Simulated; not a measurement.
# HfS2 on SnS2: bands of a van der Waals stack, part 2 of 4

On which sheet do the band edges of HfS2 on SnS2 lie?

DFT, PBE, plane-wave PAW, default files, scalar-relativistic (the session's first sound run).

So far, gap on the k-mesh (eV): step 2 (relaxing the atoms) 1.26.

## (3) Effective bands

The two sheets share one cell, so nothing needs unfolding; each state is weighed by the sheet it lies on.

Contents of input.yaml:

```yaml
crystal:
  lattice:
    - [3.65775553, 0.0, 0.0]
    - [-1.828877765, 3.1677092098, 0.0]
    - [0.0, 0.0, 22.9308705265]
  atoms:
    - { symbol: S, position: [0.6666666667, 0.3333333333, 0.6910497011] }
    - { symbol: Hf, position: [0.0, 0.0, 0.6283899623] }
    - { symbol: S, position: [0.3333333333, 0.6666666667, 0.5658096249] }
    - { symbol: S, position: [0.6666666667, 0.3333333333, 0.4375990759] }
    - { symbol: Sn, position: [0.3333333333, 0.6666666667, 0.3729836189] }
    - { symbol: S, position: [0.0, 0.0, 0.30831357] }
kpoints:
  mp_grid: { grid: [12, 12, 1] }
scf:
  occupations: { method: fermi_dirac, width: 0.02 }
  n_extra_bands: 9
hamiltonian:
  xc: pbe
  pseudopotentials: { kind: paw }
output:
  forces: true
  write_potential: true
  volumetric_format: []
  efg: { contact_densities: true }
  dos:
    projected: true
    de: 0.05
    e_range: [-30, 12]
    method: { smearing: { sigma: 0.12, scheme: gaussian } }
  eigenstates:
    kpoints:
      - [-0.33333333, -0.33333333, 0.0]
      - [-0.36666667, -0.31666667, 0.0]
      - [-0.4, -0.3, 0.0]
      - [-0.43333333, -0.28333333, 0.0]
      - [-0.46666667, -0.26666667, 0.0]
      - [0.5, -0.25, 0.0]
      # [... 40 more points ...]
      - [-0.36666667, -0.36666667, 0.0]
      - [-0.35, -0.35, 0.0]
    e_range: [-6.0, 4.0]
    unfold:
      supercell_matrix: [[1, 1, 0], [-1, 0, 0], [0, 0, 1]]
      layers: { axis: 3, edges: [0.013048, 0.501705, 0.986315] }
efield:
  axis: 3
  dipole_correction: true
```

Run with:

```
> dft run input.yaml --threads 8 --pin off --max-ram 14336MiB --backend cpu --events-out ev --progress --plain --runs-dir out
```

Numbers of over 12 decimals in the logs are rounded to 6 here.

The program printed:

```text
[...]
Sn, Hf: output.efg is read without spin–orbit coupling, which moves field gradients at and beside such atoms by some per cent and up to a factor of two; PAW files take it under magnetization.noncollinear and magnetization.spin_orbit
[...]
Crystal: 6 atoms, lattice volume = 265.693 Å³
Basis set: ecut = 420 eV, 5165 PW (Γ), exchange–correlation on 50×50×320 points (8 copies of the dense FFT grid, shifted against one another)
Bands: 41, of which v1, the nominal top of the filled ones, is band 32 counted from 1 (31 counted from 0)
Symmetry: 6 space group operations
[...]
k-points: 19 of 144 (time reversal used)
[...]
SCF iter   1: F=—  HF=-25359.629373 eV  |F-HF|=—  |Δ(HF+E_count)|=         —  Δρ=1.19e-3  dr2=1.53e-2  ethr=1.77e-3  p=0.009 e·Å  D=5.84e-3 V/Å  ΔV_dip=-0.13 eV  dr2_dipole=1.45e-3  V_vac-E_F(+/−)=5.69/5.83 eV  ⟨swp⟩=10.1  Hψ=3933  notcnv=0  defer=2
[...]
SCF iter   8: F=-25359.630260 eV  HF=-25359.630260 eV  |F-HF|=6.67e-8  |Δ(HF+E_count)|=   1.36e-7  Δρ=5.16e-6  dr2=8.88e-8  ethr=1.56e-10  p=0.000 e·Å  D=7.46e-5 V/Å  ΔV_dip=-0.00 eV  dr2_dipole=1.49e-8  V_vac-E_F(+/−)=5.82/5.82 eV  ⟨swp⟩=18.8  Hψ=6915  notcnv=0
SCF 1 converged in 8 iterations: F = -25359.630260 eV  dr2 = 8.88e-8
[...]
NSCF: frozen V_eff on 48 k-points
efield: sawtooth ramp at fractional position 0.9497 (kept from the solve that this one continues, or follows in the run), width 0.1000; the density the first Hamiltonian is built on has a dipole p = 0.000 e·Å; the dipole correction subtracts the counter field D = 7.46e-5 V/Å, which shifts the + side's vacuum level by -0.00 eV against the − side's; the planar-averaged density in the ramp window peaks in size at 3.8e-7 e/Å³
SCF converged after 8 iterations
Free energy (F): -25359.630260 eV
[...]
Internal energy: -25359.630260 eV  (E = F + TS)
E sigma→0 (E₀):  -25359.630260 eV
Fermi energy:    1.401371 eV
Dipole field:    D = 0.000217 V/Å  (p = 0.000319 e·Å, saw-weighted, corrected)
Work function:   Φ+ = 5.8182 eV   Φ− = 5.8231 eV
[...]
--- Forces (eV/Å), atoms counted from 1 ---
  atom   1  S      0.00000000    -0.00000000     0.08441200
  atom   2  Hf     0.00000000     0.00000000     0.05682356
  atom   3  S     -0.00000000     0.00000000     0.02114698
  atom   4  S      0.00000000    -0.00000000     0.00414067
  atom   5  Sn    -0.00000000     0.00000000    -0.05720621
  atom   6  S     -0.00000000     0.00000000    -0.10936221
  max |Σ_I F_I| component: 4.52e-5 eV/Å
--- PAW observables at the nuclei: V_zz in 10²¹ V/m², potentials from the cell's mean, atoms counted from 1 ---
  atom   1  S  V_zz =    -0.778062   η = 0.0000   by run symmetry: allowed
            electrostatic potential = -1627.598083 V   contact ρ = 19767.541403 e/Å³
  atom   2  Hf V_zz =    -1.285683   η = 0.0000   by run symmetry: allowed
            electrostatic potential = -14164.680598 V   contact ρ = 7528585.457386 e/Å³
  atom   3  S  V_zz =    -0.567880   η = 0.0000   by run symmetry: allowed
            electrostatic potential = -1627.560437 V   contact ρ = 19767.715749 e/Å³
  atom   4  S  V_zz =    -4.515524   η = 0.0000   by run symmetry: allowed
            electrostatic potential = -1627.197044 V   contact ρ = 19771.800922 e/Å³
  atom   5  Sn V_zz =    +0.569495   η = 0.0000   by run symmetry: allowed
            electrostatic potential = -8162.658241 V   contact ρ = 1236308.900310 e/Å³
  atom   6  S  V_zz =    -4.589105   η = 0.0000   by run symmetry: allowed
            electrostatic potential = -1627.215884 V   contact ρ = 19771.591186 e/Å³
--- Band table (eV; the first three rows and the last of 19) ---
  k-point 0: bands = [... 28 lower, 0.3537, 0.3537, 0.7745, 0.7745, 2.8644, 2.8644, 2.9950, 3.7045, ... 5 higher]
  k-point 1: bands = [... 28 lower, 0.2733, 0.4134, 0.4703, 0.5885, 2.8933, 3.1099, 3.2519, 3.8774, ... 5 higher]
  k-point 2: bands = [... 28 lower, -0.3117, 0.1922, 0.4514, 0.5646, 2.7562, 3.4278, 3.6198, 4.2012, ... 5 higher]
  k-point 18: bands = [... 28 lower, -0.9998, -0.9713, -0.2132, -0.1902, 3.1384, 3.5482, 4.4400, 4.4550, ... 5 higher]
```

The job ended after 9.9 s (8 threads of Arm Neoverse V2, shared host; peak memory 1.1 GiB).

Numbers from this step:

| Item | Value |
| --- | --- |
| free energy | -25359.6303 eV |
| zero of energy | valence-band maximum |
| share of occupied states in no projected shell | 0.0051 of the occupied states in the window |
| ionisation potential, upper face | 6.446 eV |
| ionisation potential, lower face | 6.448 eV |

A(k,E), total over k along the path and E. Zero: valence-band maximum.

Ten even steps from '_' (0.06 eV⁻¹) to '@' (6.27 eV⁻¹), each cell a mean:
```
----::__________::::....::..__::------::______________..----
......--::..______..::::::::--::::::______________________..
--------==++****++==--......--++==..__________________..----
::::----::::----==++**##**##++::..::::______________::==--::
____________________..::--::..::::::::--..________----______
____________________________________..--==++====++::________
__________________________________________..::::..__________
____________________________________________________________
______________________..::..________________________________
____________..::----++######**++==--....____________________
____..::------::--##@@@@@@@@%%++++==++**++++++++==::....____
++==--------==**%%**==********++--++**++++======--====++++++
::--++==----==++--==**==--==**%%++......--======++==----::::
%%++::..::++==::--==::......::::++++::............::====**%%
::--++**##++--------__________::::==**##**++++++++++++==--::
____..++++----++**----==++==----++==++++**##%%%%##++++::____
..--++::..::====::----::..::----::--::::..::----====::==--..
%%##======++**++--..__________..::====--::::......::++==**%%
##**++==++++--::::::::......::::::--==--..__________..--++##
====++==--..________....::....________--==..________..==++==
________________________________________..========++==::____
____________________________________________..::::..________
```
Columns: k along the path (Å⁻¹) from 0 to 2.71; rows upwards: E (eV) from -5.07 to 3.64.

A(k,E), top over k along the path and E. Zero: valence-band maximum.

Ten even steps from '_' (0.04 eV⁻¹) to '@' (4.78 eV⁻¹), each cell a mean:
```
====--..________::--..________::----==::______________::====
....::----::______..----::----::----______________________..
--------==++++==--::........::--::____________________..----
________..::----++**##**++**++::..__________________::::____
____________________..::==--::::----::____________::..______
____________________________________::------------..________
____________________________________________....____________
____________________________________________________________
______________________..::..________________________________
____________..::::--==######++----::..______________________
__________::::....==++--::--++==--::--::........____________
______::--::..::==--::______..--::====++==------::....______
..::--::....::--::::..........::..____..--======++++--::....
@@##--..::--::::::______________::..________......--==++##@@
::==**##**====--..______________..--::--========++****++--::
____..======--========******========++++==========------____
..::--......::::::--==::::::----::..::::..::------::..----..
##++------==++++--..__________..--====----::......::----++##
==--::--==--::::------::..::::--------::..____________..::==
....::::..__________..::::::..________..--..________..--::..
__________________________________________::--::::--::______
____________________________________________......__________
```
Columns: k along the path (Å⁻¹) from 0 to 2.71; rows upwards: E (eV) from -5.07 to 3.64.

A(k,E), bottom over k along the path and E. Zero: valence-band maximum.

Ten even steps from '0' (0.02 eV⁻¹) to '9' (4.71 eV⁻¹), each cell a mean:
```
000000000001320000000000000000
000000000000000000000000000000
000112333320002331000000000000
333321100013331002200000001333
000000000000000000131000023000
000000000000000000002322320000
000000000000000000000012100000
000000000000000000000000000000
000000000000000000000000000000
000000011122222322100000000000
012332213578985333455555532100
653112466437776423322122245566
123333342374346851001111111111
000002201430002246200000000000
000132004300000212564222210000
000320134000000021124565533000
013101340000000012000011232310
331223310000000001100000013233
543223100000000000210000000345
444331000000000000022100001344
000000000000000000001332233100
000000000000000000000011100000
```
Columns: k along the path (Å⁻¹) from 0 to 2.71; rows upwards: E (eV) from -5.07 to 3.64.

Peaks of A(k,E) at the labelled points: for each region the eleven nearest the zero at most, each over 6 % of that point's highest, and the highest may be left out; weight and spread sum the levels within three half widths or 0.3 eV, so near peaks share levels. Peaks of the spectral function, the first 40 of 62 rows:

```csv
point,weight on,E (eV),A (1/eV),weight near the peak,rms spread of levels (eV)
K,total,-3.93,7.106,3,0.131
K,total,-3.53,6.257,4,0.133
K,total,-3.35,7.483,3,0.089
K,total,-1.77,8.875,3,0.031
K,total,-0.97,6.458,2,0.011
K,total,2.37,3.415,1,0
K,total,2.77,3.443,1,0
K,total,3.67,6.375,2,0.008
K,top,-3.65,3.573,2.082,0.19
K,top,-3.35,6.036,1.915,0.043
K,top,-1.77,8.45,2.89,0.031
K,top,2.77,3.241,0.995,0
K,top,3.67,6.212,1.955,0.008
K,bottom,-3.93,5.877,1.899,0.068
K,bottom,-3.53,3.511,1.205,0.08
K,bottom,-1.79,0.428,0.11,0.035
K,bottom,-0.97,6.021,1.911,0.011
K,bottom,2.37,3.066,0.961,0
Γ,total,-3.95,3.238,1,0
Γ,total,-2.61,6.416,2,0
Γ,total,-1.43,3.526,1,0
Γ,total,-0.79,7.225,2,0
Γ,total,-0.43,10.17,3,0.015
Γ,total,0.01,6.962,2,0
Γ,total,2.11,7.683,3,0.062
Γ,total,2.93,3.436,1,0
Γ,total,3.55,3.311,1,0
Γ,top,-3.95,2.975,0.927,0
Γ,top,-2.61,6.354,1.999,0
Γ,top,-1.43,1.192,0.34,0
Γ,top,-0.45,2.472,0.673,0.005
Γ,top,0.01,6.401,1.978,0
Γ,top,2.09,6.533,2.097,0.028
Γ,top,2.93,3.031,0.919,0
Γ,bottom,-1.43,2.333,0.66,0
Γ,bottom,-0.79,6.875,1.992,0
Γ,bottom,-0.43,7.742,2.327,0.011
Γ,bottom,2.23,2.903,0.903,0.004
Γ,bottom,3.55,3.128,0.979,0
M,total,-4.71,4.66,2,0.062
```

The DOS has structure finer than the step of the table below, so its rows give means over 1 eV, whole bins alone (the curve runs from -23.0 to 5.30 eV). Peaks (eV: height): total -21.1: 35.3, -11.9: 52.4, -2.4: 9.32; S 3p -3.2: 4.85, -2.4: 6.47, -1.0: 6.42, -0.6: 7.06; Hf 4f -11.9: 48.0; S 3s -12.0: 4.02, -11.3: 8.87; Hf 5d -3.3: 0.967, -2.4: 1.88, 2.3: 1.99, 4.1: 4.39.

* holds the states left over by the projection beside any projected weight of its own. DOS against E, zero at the valence-band maximum; means over each step; 7 of 10 lines; values in states/eV/cell:

```csv
E (eV),total,S 3p,Hf 4f,S 3s,Hf 5d,Sn 5p,Sn 5s
-22,1.7e-4,0,0,0,0,0,0
-21,10.00,0.0278,0,0.0207,0,0.00346,4.8e-4
-20,0,0,0,0,0,0,0
-19,0,0,0,0,0,0,0
-18,0,0,0,0,0,0,0
-17,0,0,0,0,0,0,0
-16,0,0,0,0,0,0,0
-15,0,0,0,0,0,0,0
-14,0.192,0.00883,0,0.113,4.0e-5,0.0111,0.0582
-13,0.942,0.0376,0.00379,0.565,0.00143,0.123,0.138
-12,17.0,0.0653,13.5,2.61,0.192,0.358,0.0567
-11,3.83,0.0278,0.448,2.90,0.237,0.118,0.0306
-10,0,0,0,0,0,0,0
-9,0,0,0,0,0,0,0
-8,0,1.9e-5,0,0,0,0,3.2e-5
-7,0.978,0.368,0,0.0864,1.9e-4,0.00252,0.513
-6,0.724,0.263,0,0.157,7.1e-4,0.00265,0.296
-5,0.739,0.394,0,0.0998,0.0480,0.0818,0.0801
-4,3.23,2.06,8.4e-4,0.157,0.355,0.427,0.00815
-3,4.92,3.50,0.00103,0.120,0.708,0.435,0.0174
-2,5.48,4.07,0.00221,0.138,0.841,0.307,0.0143
-1,6.50,5.97,0.00406,0.0612,0.233,0.101,0.00948
0,1.43,1.37,0.00149,0.00746,0.0276,0.00424,6.7e-4
1,0.313,0.114,0,0.00593,0.111,0.00222,0.0567
2,3.11,1.08,3.7e-4,0.0355,1.30,0.0375,0.486
3,1.97,0.580,5.2e-4,0.0161,1.09,0.0213,0.169
4,2.90,0.355,4.3e-4,0.0533,2.11,0.171,0.00222
```

This run's widths, added to any smearing of the DOS itself: Gaussian 0.2 eV, Lorentzian 0.1 eV plus 0.08 an eV of depth. Table of intensity by binding energy, zero at the valence-band maximum; values in % of the maximum within 13 eV:

```csv
binding energy (eV),21.2 eV,150 eV,1486.7 eV,2984.3 eV,8047.8 eV
0,12.9,2.97,0.653,0.828,1.34
2,78.6,13.3,3.53,6.22,14.1
4,33.1,5.65,2.17,3.95,10.7
6,2.05,1.20,1.26,2.07,7.66
8,0.560,2.16,2.15,2.40,3.84
10,0.249,9.00,8.77,9.39,12.0
12,-,94.2,94.3,94.0,92.7
14,-,6.30,6.47,6.97,9.35
16,-,1.76,1.99,2.29,2.95
18,-,0.810,1.44,2.08,3.06
20,-,0.473,3.89,7.15,11.7
22,-,0.311,4.19,7.87,13.0
```

Maxima picked by a test of local sharpness, so broad peaks and shoulders can be missing; peaks within 0.45 eV of a curve's cut are left out. Valence peaks, by row:

```csv
photon energy (eV),binding energy (eV),height (% of the maximum within 13 eV),main shell,its share (%)
21.2,3.223,66.05,S 3p,65.46
21.2,2.373,100,S 3p,58.48
21.2,1.273,67.08,S 3p,83.24
150,11.82,100,Hf 4f,93.81
150,3.223,11.08,S 3p,91.08
150,2.323,14.83,S 3p,92.75
150,1.273,13.51,S 3p,94.94
1487,21.07,8.346,Sn 4d,95.63
1487,11.87,100,Hf 4f,95.77
1487,2.373,4.55,Hf 5d,48.18
2984,21.07,15.89,Sn 4d,97.54
2984,11.82,100,Hf 4f,89.43
2984,3.223,5.669,Hf 5d,49.83
2984,2.373,8.458,Hf 5d,61.36
2984,1.273,4.131,S 3p,42.06
8048,21.07,26.3,Sn 4d,98
8048,11.77,100,Hf 4f,61.06
8048,6.873,10.37,Sn 5s,72.33
8048,3.273,13.63,Hf 5d,46.88
8048,2.373,19.38,Hf 5d,61.06
8048,1.323,8.318,Hf 5d,38.03
```

From the valence-band maximum. Table of planar mean, electrostatic potential by z:

```csv
z (Å),"planar mean, electrostatic potential (eV)"
0,6.45
1,6.45
2,6.45
3,6.45
4,6.45
5,6.39
6,5.03
7,-4.33
8,-4.02
9,-3.49
10,-4.71
11,4.36
12,4.46
13,-4.85
14,-8.24
15,-6.92
16,-3.97
17,5.38
18,6.40
19,6.44
20,6.45
21,6.45
22,6.45
```

The intensity has structure finer than the step of the table below, so its rows give means over 2 eV, whole bins alone (the curve runs from -23.0 to 1.40 eV). Peaks (eV: height): S K-beta -1.0: 99.9; S K-beta, E along x -1.0: 89.1; S K-beta, E along y -1.0: 89.1; S K-beta, E along z -0.9: 123; S L2,3 -11.5: 99.8.

Shapes are the site's partial DOS without matrix elements, which overweights lines from ligand s bands. The intensity by emission energy less the core level's binding energy, zero at the valence-band maximum; means over each step; values in % of the unpolarised maximum:

```csv
emission energy less the core level's binding energy (eV),S K-beta,"S K-beta, E along x","S K-beta, E along y","S K-beta, E along z","S L2,3",Hf L-beta5
-20,0.274,0.272,0.272,0.278,0.727,4.21
-18,0.258,0.253,0.253,0.267,1.08,6.01
-16,0.354,0.336,0.336,0.390,2.51,9.38
-14,0.725,0.613,0.613,0.949,13.1,16.1
-12,1.34,1.16,1.16,1.70,71.8,25.0
-10,1.32,1.33,1.33,1.29,23.4,26.6
-8,3.64,4.26,4.26,2.40,4.00,29.1
-6,10.4,10.7,10.7,9.69,6.08,47.1
-4,42.3,45.1,45.1,36.6,5.43,83.1
-2,83.6,82.3,82.3,86.1,4.88,93.7
0,48.0,42.0,42.0,60.0,1.07,57.5
```

Sums over each group's atoms; left-over states aren't shared out by site. Site centres, by row:

```csv
group,element,shell,occupied states,centre of occupied part (eV),centre up to the window's top (eV)
upper,S,3s,3.455,-10.91,-10.51
upper,S,3p,9.078,-2.239,-1.569
upper,Hf,6s,0.5897,-7.814,-5.417
upper,Hf,5d,2.645,-4.079,0.8137
upper,Hf,4f,14,-11.84,-11.84
lower,S,3s,3.58,-10.81,-9.937
lower,S,3p,9.075,-2.369,-1.657
lower,Sn,5s,1.223,-7.8,-4.095
lower,Sn,5p,1.975,-5.891,-2.079
lower,Sn,4d,9.998,-20.98,-20.98
```

(Continued in part 3 of 4.)

[Logs are printed without paths, hosts, clocks, repeated set-up lines and the standing remarks that a program may print on its own settings, such as how far it seeks lower states.]

[Hosts, paths, dates, database ids (printed as entryN), source tags and the programs' standing remarks are cut or masked in the printed files.]

[Maps of the electrostatic potential energy from the program leave out the sawtooth potential of an applied field or a dipole correction, so their vacuum need not be flat; work functions include it.]
